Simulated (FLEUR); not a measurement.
# TiCo: which magnetic order is lowest

Aim: find out whether TiCo carries moments, and which collinear order costs least.

Method: PBE; all-electron FLAPW, Dirac cores, scalar-relativistic bands, in FLEUR MaX-R8.1.

**1. Starting point**

The structure is cubic, space group Pm-3m (No. 221). The conventional cell has a = 2.986 Å, b = 2.986 Å, c = 2.986 Å, α = 90.00°, β = 90.00°, γ = 90.00°. Nearest to Ti lie 8 Co at 2.59 Å. Nearest to Co lie 8 Ti at 2.59 Å. Farther neighbours are not listed.

The cell comes from a database of computed structures and need not be the stable phase.

**2. Start 1: ferro +**

The parallel start is the test of whether parallel moments hold.

inpgen writes inp.xml from crystal.txt; cutoffs, mixing, functional, smearing and local orbitals are then set in the file. The k list default-1 (kpts.xml, not shown) is a Γ-centred 10×10×10 mesh; where the ranks do not divide the number of points, some are split in two of half the weight.

The input, inp.xml:

```
<?xml version="1.0" encoding="UTF-8" standalone="no"?>
<fleurInput fleurInputVersion="0.39">
   <comment>
      TiCo
   </comment>
   <calculationSetup>
      <cutoffs Kmax="3.6" Gmax="10.8" GmaxXC="10.8" numbands="0"/>
      <scfLoop itmax="90" minDistance="0.00002" maxIterBroyd="15" imix="Anderson" alpha="0.05" precondParam="0.0" spinf="2.0" sdNocoIR="T"/>
      <coreElectrons ctail="T" frcor="F" kcrel="0" coretail_lmax="0"/>
      <xcFunctional name="pbe" relativisticCorrections="F"/>
      <magnetism jspins="2"/>
      <soc l_soc="F" theta="0.0" phi="0.0" spav="F"/>
      <expertModes spex="0" secvar="F"/>
      <geometryOptimization l_f="F" forcealpha="1.0" forcemix="BFGS" epsdisp="0.00001" epsforce="0.00001"/>
      <ldaU l_linMix="F" mixParam="0.05" spinf="1.0"/>
   </calculationSetup>
   <cell>
      <bzIntegration valenceElectrons="29.0" mode="hist" fermiSmearingEnergy="0.00110248">
         <kPointListSelection listName="default-1"/>
         <xi:include xmlns:xi="http://www.w3.org/2001/XInclude" href="kpts.xml"> </xi:include>
      </bzIntegration>
      <xi:include xmlns:xi="http://www.w3.org/2001/XInclude" href="sym.xml"> </xi:include>
      <bulkLattice scale="1.0">
         <bravaisMatrix>
            <row-1>    5.6429319487581688     0.0000000000000000     0.0000000000000000</row-1>
            <row-2>    0.0000000000000000     5.6429319487581688     0.0000000000000000</row-2>
            <row-3>    0.0000000000000000     0.0000000000000000     5.6429319487581688</row-3>
         </bravaisMatrix>
      </bulkLattice>
   </cell>
   <atomSpecies>
      <species name="Titanium (Ti)" element="Ti" atomicNumber="22">
         <mtSphere radius="2.38" gridPoints="787" logIncrement="0.015"/>
         <atomicCutoffs lmax="8" lnonsphr="6"/>
         <electronConfig flipSpins="F">
            <coreConfig>(1s1/2) (2s1/2) (2p1/2) (2p3/2)</coreConfig>
            <valenceConfig>(3s1/2) (3p1/2) (3p3/2) (4s1/2) (3d3/2) (3d5/2)</valenceConfig>
            <stateOccupation state="(3d3/2)" spinUp="0.400000" spinDown="0.400000"/>
            <stateOccupation state="(3d5/2)" spinUp="0.600000" spinDown="0.600000"/>
         </electronConfig>
         <energyParameters s="4" p="4" d="3" f="4"/>
         <lo type="SCLO" l="0" n="3" eDeriv="0"/>
         <lo type="SCLO" l="1" n="3" eDeriv="0"/>
      </species>
      <species name="Cobalt (Co2.000" element="Co" atomicNumber="27">
         <mtSphere radius="2.38" gridPoints="787" logIncrement="0.016"/>
         <atomicCutoffs lmax="8" lnonsphr="6"/>
         <electronConfig flipSpins="F">
            <coreConfig>(1s1/2) (2s1/2) (2p1/2) (2p3/2)</coreConfig>
            <valenceConfig>(3s1/2) (3p1/2) (3p3/2) (4s1/2) (3d3/2) (3d5/2)</valenceConfig>
            <stateOccupation state="(3d3/2)" spinUp="1.5" spinDown="1.3"/>
            <stateOccupation state="(3d5/2)" spinUp="3.0" spinDown="1.2"/>
         </electronConfig>
         <energyParameters s="4" p="4" d="3" f="4"/>
         <lo type="SCLO" l="0" n="3" eDeriv="0"/>
         <lo type="SCLO" l="1" n="3" eDeriv="0"/>
      </species>
   </atomSpecies>
   <atomGroups>
      <atomGroup species="Titanium (Ti)">
         <relPos label="                   1">.0000000000 .0000000000 .0000000000</relPos>
         <force calculate="T" relaxXYZ="TTT"/>
      </atomGroup>
      <atomGroup species="Cobalt (Co2.000">
         <relPos label="                   2">1.000/2.000 1.000/2.000 1.000/2.000</relPos>
         <force calculate="T" relaxXYZ="TTT"/>
      </atomGroup>
   </atomGroups>
   <output dos="F" band="F" slice="F">
      <bandDOS minEnergy="-.5*Htr" maxEnergy="0.5*Htr" sigma="0.015" storeEVData="T"/>
      <plotting iplot="0" polar="F">
         <plot TwoD="T" vec1="  1.0  0.0  0.0" vec2="  0.0  1.0  0.0" vec3="  0.0  0.0  1.0" zero="  0.0  0.0  0.0" file="plot"/>
      </plotting>
      <moessbauerParams electricFieldGradient="F" isomerShift="F" coreHyperfine="F" valenceHyperfine="F"/>
   </output>
</fleurInput>
```

The input, crystal.txt:

```
TiCo
&input film=F cartesian=F /
2.98611099000  0.00000000000  0.00000000000
0.00000000000  2.98611099000  0.00000000000
0.00000000000  0.00000000000  2.98611099000
1.8897261246
1.0 1.0 1.0

2
22 0.00000000000  0.00000000000  0.00000000000
27 0.50000000000  0.50000000000  0.50000000000 : 2.000

&kpt div1=10 div2=10 div3=10 gamma=T /
```

Launch:

```sh
$ OMP_NUM_THREADS=1 inpgen -f crystal.txt > inpgen.log  # inp.xml is then edited as shown
$ OMP_NUM_THREADS=1 mpirun -n 4 fleur_MPI > fleur.log
```

The program printed:

```text
Welcome to FLEUR        (www.flapw.de)
      MaX-Release 8.1          (www.max-centre.eu)

 ========== k-point set info ==========
 Selected k-point list: default-1
 k-point list type: mesh
 10 x 10 x 10
 Number of k points: 56

 ------------Calculation Setup---------------------------
 Number of MPI-tasks      :            4
 Number of PE/node        :            4
 Number of OMP-threads    :            1
 k-points in parallel     :            4
 pe's per k-point         :            1
 No of k-point loops      :           14
 Eigenvalue solver        :       lapack
 Number of basis functions:          162
 Approximate size of matrices (H+S) per k-point:         0.000 GB
 --------------------------------------------------------
 Iteration:     1   Distance:      28.51698684 me/bohr^3
 Iteration:     2   Distance:      21.32488892 me/bohr^3
 Iteration:     3   Distance:      18.05884180 me/bohr^3
 Iteration:     4   Distance:      10.59158508 me/bohr^3
 Iteration:     5   Distance:       7.27052513 me/bohr^3
 Iteration:     6   Distance:       2.52563854 me/bohr^3
 Iteration:     7   Distance:       1.59477131 me/bohr^3
 Iteration:     8   Distance:       1.06945598 me/bohr^3
 Iteration:     9   Distance:       0.93538450 me/bohr^3
 Iteration:    10   Distance:       0.30685485 me/bohr^3
 Iteration:    11   Distance:       0.28252181 me/bohr^3
 Iteration:    12   Distance:       0.11011525 me/bohr^3
 Iteration:    13   Distance:       0.14048205 me/bohr^3
 Iteration:    14   Distance:       0.10292735 me/bohr^3
 Iteration:    15   Distance:       0.05143884 me/bohr^3
 Iteration:    16   Distance:       0.03563692 me/bohr^3
 Iteration:    17   Distance:       0.03328303 me/bohr^3
 Iteration:    18   Distance:       0.01104404 me/bohr^3
 Iteration:    19   Distance:       0.00423397 me/bohr^3
 Iteration:    20   Distance:       0.00382516 me/bohr^3
 Iteration:    21   Distance:       0.00271192 me/bohr^3
 Iteration:    22   Distance:       0.00166751 me/bohr^3
 Iteration:    23   Distance:       0.00161136 me/bohr^3
 Iteration:    24   Distance:       0.00083428 me/bohr^3
 Iteration:    25   Distance:       0.00025044 me/bohr^3
 Iteration:    26   Distance:       0.00005427 me/bohr^3
 Iteration:    27   Distance:       0.00002425 me/bohr^3
 Iteration:    28   Distance:       0.00000470 me/bohr^3

 ********************************************************************
 Run finished successfully
 Stop message:
   all done
 ********************************************************************

--- out.xml (last complete iteration) ---
<iteration numberForCurrentRun="   28" overallNumber="   28">
         <energyParameters units="Htr">
            <atomicEP atomType="1" spin="1" branch="4s" branchLowest="-1.70" branchHighest="2.29" value="0.2246122253"/>
            <atomicEP atomType="1" spin="1" branch="4p" branchLowest="-0.80" branchHighest="2.79" value="0.3343649850"/>
            <atomicEP atomType="1" spin="1" branch="3d" branchLowest="-9.99" branchHighest="0.61" value="0.3530445953"/>
            <atomicEP atomType="1" spin="1" branch="4f" branchLowest="-9.99" branchHighest="3.16" value="0.6173519225"/>
            <loAtomicEP atomType="1" spin="1" branch="3s" branchLowest="-19.17" branchHighest="-1.70" value="-1.7339084897"/>
            <loAtomicEP atomType="1" spin="1" branch="3p" branchLowest="-15.76" branchHighest="-0.80" value="-0.8619629802"/>
            <atomicEP atomType="2" spin="1" branch="4s" branchLowest="-3.15" branchHighest="1.59" value="0.2071468071"/>
            <atomicEP atomType="2" spin="1" branch="4p" branchLowest="-1.80" branchHighest="2.15" value="0.3448060505"/>
            <atomicEP atomType="2" spin="1" branch="3d" branchLowest="-9.99" branchHighest="0.38" value="0.2784944331"/>
            <atomicEP atomType="2" spin="1" branch="4f" branchLowest="-9.99" branchHighest="3.39" value="0.6625565041"/>
            <loAtomicEP atomType="2" spin="1" branch="3s" branchLowest="-32.42" branchHighest="-3.15" value="-3.1563021898"/>
            <loAtomicEP atomType="2" spin="1" branch="3p" branchLowest="-27.67" branchHighest="-1.80" value="-1.8071606424"/>
            <atomicEP atomType="1" spin="2" branch="4s" branchLowest="-1.70" branchHighest="2.29" value="0.2174685615"/>
            <atomicEP atomType="1" spin="2" branch="4p" branchLowest="-0.80" branchHighest="2.79" value="0.3268881250"/>
            <atomicEP atomType="1" spin="2" branch="3d" branchLowest="-9.99" branchHighest="0.61" value="0.3488527050"/>
            <atomicEP atomType="1" spin="2" branch="4f" branchLowest="-9.99" branchHighest="3.16" value="0.6095679500"/>
            <loAtomicEP atomType="1" spin="2" branch="3s" branchLowest="-19.17" branchHighest="-1.70" value="-1.7349863533"/>
            <loAtomicEP atomType="1" spin="2" branch="3p" branchLowest="-15.76" branchHighest="-0.80" value="-0.8631532121"/>
            <atomicEP atomType="2" spin="2" branch="4s" branchLowest="-3.11" branchHighest="1.61" value="0.2088124779"/>
            <atomicEP atomType="2" spin="2" branch="4p" branchLowest="-1.75" branchHighest="2.17" value="0.3439486381"/>
            <atomicEP atomType="2" spin="2" branch="3d" branchLowest="-9.99" branchHighest="0.42" value="0.3098402971"/>
            <atomicEP atomType="2" spin="2" branch="4f" branchLowest="-9.99" branchHighest="3.42" value="0.6598466372"/>
            <loAtomicEP atomType="2" spin="2" branch="3s" branchLowest="-32.40" branchHighest="-3.11" value="-3.1140840197"/>
            <loAtomicEP atomType="2" spin="2" branch="3p" branchLowest="-27.65" branchHighest="-1.75" value="-1.7659917892"/>
         </energyParameters>
         <bandgap value="0.0052650826" units="eV"/>
         <sumValenceSingleParticleEnergies value="-22.1031259072" units="Htr"/>
         <FermiEnergy value="0.3644285227" units="Htr"/>
         <valenceDensity>
            <mtCharges spin="1">
               <mtCharge atomType="1" total="5.1685411" s="1.1304444" p="3.0997369" d="0.9214717" f="0.0132976"/>
               <mtCharge atomType="2" total="8.6487769" s="1.2809626" p="3.2224701" d="4.1347370" f="0.0080868"/>
            </mtCharges>
            <mtCharges spin="2">
               <mtCharge atomType="1" total="5.2203806" s="1.1332054" p="3.1129799" d="0.9570179" f="0.0141323"/>
               <mtCharge atomType="2" total="7.6712636" s="1.2504577" p="3.2275581" d="3.1821816" f="0.0085985"/>
            </mtCharges>
            <spinDependentCharge spin="1" total="14.9313904" interstitial="1.1140724" mtSpheres="13.8173180"/>
            <spinDependentCharge spin="2" total="14.0686096" interstitial="1.1769655" mtSpheres="12.8916441"/>
            <totalCharge value="29.0000000000"/>
         </valenceDensity>
         <coreStates atomType="     1" atomicNumber=" 22" spin="1" kinEnergy="    396.5939292112" eigValSum="   -244.7767639969" lostElectrons=" 0.000000">
            <state n="1" l="0" j="0.5" energy="-178.3266384551" weight="1.0000000000"/>
            <state n="2" l="0" j="0.5" energy="-19.1675827561" weight="1.0000000000"/>
            <state n="2" l="1" j="0.5" energy="-15.9022255913" weight="1.0000000000"/>
            <state n="2" l="1" j="1.5" energy="-15.6901585972" weight="2.0000000000"/>
         </coreStates>
         <coreStates atomType="     1" atomicNumber=" 22" spin="2" kinEnergy="    396.5922228814" eigValSum="   -244.7778729953" lostElectrons=" 0.000000">
            <state n="1" l="0" j="0.5" energy="-178.3267517446" weight="1.0000000000"/>
            <state n="2" l="0" j="0.5" energy="-19.1678280734" weight="1.0000000000"/>
            <state n="2" l="1" j="0.5" energy="-15.9024744579" weight="1.0000000000"/>
            <state n="2" l="1" j="1.5" energy="-15.6904093597" weight="2.0000000000"/>
         </coreStates>
         <coreStates atomType="     2" atomicNumber=" 27" spin="1" kinEnergy="    624.8373264801" eigValSum="   -393.7990829960" lostElectrons=" 0.000000">
            <state n="1" l="0" j="0.5" energy="-278.3599258357" weight="1.0000000000"/>
            <state n="2" l="0" j="0.5" energy="-32.4167423922" weight="1.0000000000"/>
            <state n="2" l="1" j="0.5" energy="-28.0371788347" weight="1.0000000000"/>
            <state n="2" l="1" j="1.5" energy="-27.4926179667" weight="2.0000000000"/>
         </coreStates>
         <coreStates atomType="     2" atomicNumber=" 27" spin="2" kinEnergy="    625.0350905372" eigValSum="   -393.7342216611" lostElectrons=" 0.000000">
            <state n="1" l="0" j="0.5" energy="-278.3598948556" weight="1.0000000000"/>
            <state n="2" l="0" j="0.5" energy="-32.3968924966" weight="1.0000000000"/>
            <state n="2" l="1" j="0.5" energy="-28.0224924350" weight="1.0000000000"/>
            <state n="2" l="1" j="1.5" energy="-27.4774709369" weight="2.0000000000"/>
         </coreStates>
         <allElectronCharges>
            <spinDependentCharge spin="1" total="24.9313904" interstitial="1.1140724" mtSpheres="23.8173180"/>
            <spinDependentCharge spin="2" total="24.0686096" interstitial="1.1769655" mtSpheres="22.8916441"/>
            <totalCharge value="48.9999999995"/>
         </allElectronCharges>
         <magneticMomentsInMTSpheres units="muBohr">
            <globalMagMoment atomType="1" vec="0.00000   0.00000  -0.05184"/>
            <localMagMoment atomType="1" vec="0.00000   0.00000  -0.05184"/>
            <globalMagMoment atomType="2" vec="0.00000   0.00000   0.97751"/>
            <localMagMoment atomType="2" vec="0.00000   0.00000   0.97751"/>
         </magneticMomentsInMTSpheres>
         <moessbauerParams unitsHFF="kG" unitsIS="e/bohr^3" unitsEFG="Htr/bohr^2">
         </moessbauerParams>
         <totalEnergy value="    -2247.3233981474" units="Htr">
            <sumOfEigenvalues value="    -1299.1910675566">
               <coreElectrons value="-1277.0879416494"/>
               <valenceElectrons value="-22.1031259072"/>
            </sumOfEigenvalues>
            <densityCoulombPotentialIntegral value="-3443.1997096455"/>
            <densityEffectivePotentialIntegral value="-3575.3913790105"/>
            <chargeDenXCDenIntegral value="-101.8931525357"/>
            <FockExchangeEnergyValence value="0.0000000000"/>
            <FockExchangeEnergyCore value="0.0000000000"/>
            <atomTypeDependentContributions atomType="1">
               <electronNucleiInteractionDifferentMTs value="1010.9570130576"/>
               <MadelungTerm value="-10.5512707241"/>
            </atomTypeDependentContributions>
            <atomTypeDependentContributions atomType="2">
               <electronNucleiInteractionDifferentMTs value="1670.0145837447"/>
               <MadelungTerm value="-8.5078347164"/>
            </atomTypeDependentContributions>
            <tkbTimesEntropy value="0.0001435499"/>
            <freeEnergy value="-2247.3235416973"/>
            <extrapolationTo0K value="-2247.3234699223"/>
         </totalEnergy>
         <densityConvergence units="me/bohr^3">
            <chargeDensity spin="1" distance="0.0000020124"/>
            <chargeDensity spin="2" distance="0.0000028558"/>
            <overallChargeDensity distance="0.0000015271"/>
            <spinDensity distance="0.0000046988"/>
         </densityConvergence>
      </iteration>
```

Wall time 15 s (4 MPI ranks of Arm Neoverse V1, shared host); peak memory 0.17 GiB.

Numbers from this step:

```yaml
free_energy: -61152.7889 eV
program_s_band_gap_on_this_mesh_in_a_metal_only_a_level_spacing: 0.005265 eV
magnetization: 0.8628 μB
final_state: ferromagnetic, with opposed induced moments
largest_moment: 0.9775 μB
```

After 28 cycles the largest moment stands at 0.978 μB.

[end of part 1 of 3]

[Logs and program files are shortened in this print: banners, set-up blocks, solver, clock and traceback lines can be left out without a mark of their own.]

[Logs are printed without paths, hosts, clocks, repeated set-up lines and the standing remarks that a program may print on its own settings, such as how far it seeks lower states.]

[Hosts, paths, dates, database ids (printed as entryN), source tags and the programs' standing remarks are cut or masked in the printed files.]

[Where a cell is said to come from a database of computed structures, the database is the Materials Project.]
